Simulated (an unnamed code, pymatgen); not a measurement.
**What cell gives these lines?**

The list is the powder pattern of one crystalline phase, taken with neutrons of λ = 1.909 Å. Its formula is MgBe3S4. Its calculated density is 2.26 g/cm³.

Simulated with pymatgen: kinematic powder neutron diffraction, constant wavelength, bound coherent scattering lengths of natural elements, Lorentz factor 1/(sin² θ cos θ), nuclear scattering alone; no thermal factor. Listed are lines of intensity 1 or more between 10° and 50°.

```tsv
2θ (°)	I
17.434	7.9
18.663	4.5
25.638	2.9
25.657	1.1
35.290	46.2
35.876	97.3
36.521	1.9
37.846	100.0
40.200	38.0
40.225	34.4
40.732	71.0
40.744	70.5
```

**Task.** Index the lines, give the cell and say what the absences tell of the space group.

The lines index on monoclinic axes, where 1/d² = h²a*² + k²b*² + l²c*² + 2hl a*c* cos β*. Least squares over the listed lines gives a*² = 0.028859, b*² = 0.078904, c*² = 0.025212 and 2a*c* cos β* = 0.000039 Å⁻².

| 2θ (°) | 1/d² obs | hkl | 1/d² calc |
| --- | --- | --- | --- |
| 17.434 | 0.02521 | 001 | 0.02521 |
| 18.663 | 0.02886 | 100 | 0.02886 |
| 25.638 | 0.05403 | 1 0 -1 | 0.05403 |
| 25.657 | 0.05411 | 101 | 0.05411 |
| 35.290 | 0.10085 | 002 | 0.10085 |
| 35.876 | 0.10412 | 011 | 0.10412 |
| 36.521 | 0.10776 | 110 | 0.10776 |
| 37.846 | 0.11543 | 200 | 0.11543 |
| 40.200 | 0.12963 | 1 0 -2 | 0.12963 |
| 40.225 | 0.12978 | 102 | 0.12978 |
| 40.732 | 0.13294 | 1 1 -1 | 0.13294 |
| 40.744 | 0.13301 | 111 | 0.13301 |

Cell: a = 5.8866 Å, b = 3.5600 Å, c = 6.2979 Å, β = 90.04°; volume 132.0 Å³. Other choices of a and c in the same plane describe the same lattice.

In the true structure no condition holds for general hkl: the lattice is primitive. The space group sets no further condition on zones or rows. Absences alone leave P2, Pm and P2/m; intensities must choose among them. The listed lines don't settle it: they also obey conditions that the true group lacks (for one, 0k0: k=2n), since the lines that break them are weak, overlapped or out of range. Groups such as P2_1 and P2_1/m, each with conditions of its own, can't be excluded from this list.

Z = ρV/(1.6605 M) = 2.26 × 132.0/(1.6605 × 179.60) = 1.00, so Z = 1.

The structure behind the pattern is MgBe3S4 in Pm (no. 6):

| site | atom | x | y | z |
| --- | --- | --- | --- | --- |
| 1a | S | 0.6365 | 0 | 0.6957 |
| 1b | S | 0.6432 | 1/2 | 0.1352 |
| 1b | S | 0.1336 | 1/2 | 0.8363 |
| 1a | S | 0.0871 | 0 | 0.3400 |
| 1a | Mg | 0.4970 | 0 | 0.3395 |
| 1a | Be | 0.9994 | 0 | 0.6784 |
| 1b | Be | 0.9957 | 1/2 | 0.1622 |
| 1b | Be | 0.5035 | 1/2 | 0.8357 |

The structure is made up (other elements in a known structure type) and was relaxed with DFT (PBE) in that symmetry; it need not be stable.

Measured cost of the runs behind these results (MgBe3S4), all on 4 threads of AMD EPYC 9B45 (Zen 5), shared host:

| program | run | level | atoms | k-mesh | cutoff | wall time |
| --- | --- | --- | --- | --- | --- | --- |
| pymatgen | neutron powder pattern | – | – | – | – | 0.76 s |
| unnamed code | cell relaxation | PBE | 8 | 5×7×4 | 420 eV | 7.1 s |

[Logs are printed without paths, hosts, clocks, repeated set-up lines and the standing remarks that a program may print on its own settings, such as how far it seeks lower states.]

[A formula made up here can match a known compound.]
